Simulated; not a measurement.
# Chains of the group 15 and 16 elements under several functionals

How do the functionals order the bond lengths of atomic chains, and do they agree on which chains are magnetic?

**Method.** Plane waves with PAW datasets at the program's default cutoffs, Fermi-Dirac smearing of 0.05 eV, chains in boxes 7.5 Å wide or more, moments seeded when the perfect chain is relaxed. One atom a cell; each functional relaxes the period from the same start. Changes are against PBE.

Results:

| element | PBE bond (Å) | LDA (%) | PBEsol (%) | RPBE (%) | r2SCAN (%) | moment PBE (μB) | LDA | r2SCAN |
| --- | --- | --- | --- | --- | --- | --- | --- | --- |
| P | 2.10 | −0.9 | −0.4 | +0.4 | - | 0.00 | 0.00 | - |
| As | 2.33 | −1.9 | −1.2 | +1.0 | - | 0.00 | 0.00 | - |
| Bi | 2.86 | −2.0 | - | +0.8 | −0.8 | 0.00 | 0.00 | 0.00 |
| Te | 2.75 | −1.6 | - | +0.7 | −0.5 | 0.00 | 0.00 | 0.00 |

What this shows: Over functionals run on four chains or more, the median change against PBE is −1.7 % under LDA and +0.8 % under RPBE. LDA gives the shortest bond for 4 of 4 elements and RPBE a longer one than PBE for 4. No chain in the table keeps a moment under any of them.

Caveats: One atom a cell allows parallel or no moments and even bonds alone, which need not be the ground state. One start a run; chains whose period differed by over 12 % between LDA, PBE and RPBE, a sign of unlike minima, are left out. A dash marks a functional that was not run for that element. Runs on some systems are kept out of this data set and are not in the table, so it may lack members of the series.

Measured cost of this study's runs, whether or not they are used above (cell relaxation, 1 atom), on shared hosts:

| level | formula | k-mesh | cutoff | hardware | runs | wall time |
| --- | --- | --- | --- | --- | --- | --- |
| PBE, spin-polarised | P; As; Te | 1×1×32 to 1×1×41 | 420 eV | 4 threads of Arm Neoverse V2 | 3 | 4 to 5.9 s each |
| RPBE, spin-polarised | P; As; Te | 1×1×32 to 1×1×41 | 420 eV | 4 threads of Arm Neoverse V2 | 3 | 4 to 6.3 s each |
| PBEsol, spin-polarised | P; As | 1×1×37 to 1×1×41 | 420 eV | 4 threads of Arm Neoverse V2 | 2 | 3.6 to 4.5 s each |
| LDA, spin-polarised | P; As; Te | 1×1×32 to 1×1×41 | 420 eV | 4 threads of Arm Neoverse V2 | 3 | 3.2 to 5.2 s each |
| PBE, spin-polarised | Bi | 1×1×30 | 420 eV | 4 threads of Arm Neoverse V1 | 1 | 7 s |
| LDA, spin-polarised | Bi | 1×1×30 | 420 eV | 4 threads of Arm Neoverse V1 | 1 | 5.1 s |
| r2SCAN, spin-polarised | Bi | 1×1×30 | 500 eV | 4 threads of Arm Neoverse V1 | 1 | 21 s |
| RPBE, spin-polarised | Bi | 1×1×30 | 420 eV | 4 threads of Arm Neoverse V1 | 1 | 6.6 s |
| r2SCAN, spin-polarised | Te | 1×1×32 | 500 eV | 4 threads of Arm Neoverse V2 | 1 | 20 s |
